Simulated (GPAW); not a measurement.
# 1T-ZrSSe monolayer: dipole along the normal against field, fitted and tested on a withheld row

System: 1T-ZrSSe monolayer, 1 Se, 1 Zr and 1 S in the cell. Cell as run: a = 3.737, b = 3.737, c = 19.025 Å, angles 90.0, 90.0, 120.0°, 3 atoms. From the study “1T-ZrSSe monolayer in an electric field”.

Method: GPAW, PAW setups; layer in a repeated cell with vacuum, relaxation of atoms and in-plane cell; induced dipole against applied field (GPAW 26.7.0). Settings shared by all rows: cutoff 400 eV. The levels nearest the Fermi level on the mesh lie 0.751 eV apart, so the slab is gapped there: the smearing puts the Fermi level inside the gap, and from either face the ionisation energy is the work function plus 0.35 eV. Both are Kohn-Sham levels on the mesh, and semilocal gaps are too small, so the affinity tends to come out too large and the ionisation energy too small. The layer's cell and atoms come from the relaxation; spin-orbit coupling and temperature are left out.

Results; the value marked ? is withheld:

| field (V/Å) | dipole along the normal (e·Å) |
| --- | --- |
| -0.2 | -0.0632 |
| -0.1 | -0.0301 |
| -0.05 | -0.0135 |
| 0 | 0.0031 |
| 0.05 | 0.0196 |
| 0.1 | 0.0362 |
| 0.2 | ? |
| 0.3 | 0.1025 |

Choose a law, fit it, and give the withheld dipole along the normal (field = 0.2 V/Å).

**Law.** In a weak field the induced dipole is proportional to the field, so the points should lie on a straight line whose intercept is the permanent dipole. In symbols, p = c0 + c1 F, with dipole along the normal in e·Å.

**Fit.** Least squares on 7 rows: the means are 0.0142857 for F and 0.0078 for the value; the sums about the means are Sxx = 0.153571 and Sxy = 0.050895. So c1 = Sxy/Sxx = 0.331409 and c0 = 0.0078 − c1 × 0.0142857 = 0.0030656.

| field (V/Å) | computed | fit | computed − fit |
| --- | --- | --- | --- |
| -0.2 | -0.0632 | -0.06322 | 0.00002 |
| -0.1 | -0.0301 | -0.03008 | -0.00002 |
| -0.05 | -0.0135 | -0.01350 | 0.00000 |
| 0 | 0.0031 | 0.00307 | 0.00003 |
| 0.05 | 0.0196 | 0.01964 | -0.00004 |
| 0.1 | 0.0362 | 0.03621 | -0.00001 |
| 0.3 | 0.1025 | 0.10249 | 0.00001 |

The slope, 0.331 e Å²/V, is the response of the cell; times 14.40 eV Å it is a polarisability volume α of 4.77 Å³. Over the cell's area of 12.09 Å², 4πα/A = 4.96 Å, which in a slab model is d (1 − 1/ε).

**Prediction.** At field = 0.2 V/Å the law predicts 0.06935 e·Å. The computed value is 0.0693 e·Å, within one unit of its last digit of the prediction. The row lies between fitted rows, so this is an interpolation. The miss is of the size of the rounding of the printed values.

Measured cost of this study's runs, whether or not they are used above (GPAW, whole script, PBE, ZrSeS, 3 atoms, k-mesh 9×9, cutoff 400 eV):

| hardware | runs | wall time |
| --- | --- | --- |
| 1 thread of Arm Neoverse V1, shared host | 5 | 41 s to 1.9 min each |
| 1 thread of Arm Neoverse V1, overloaded host | 3 | 2.5 to 3.5 min each |

[Hosts, paths, dates, database ids (printed as entryN), source tags and the programs' standing remarks are cut or masked in the printed files.]
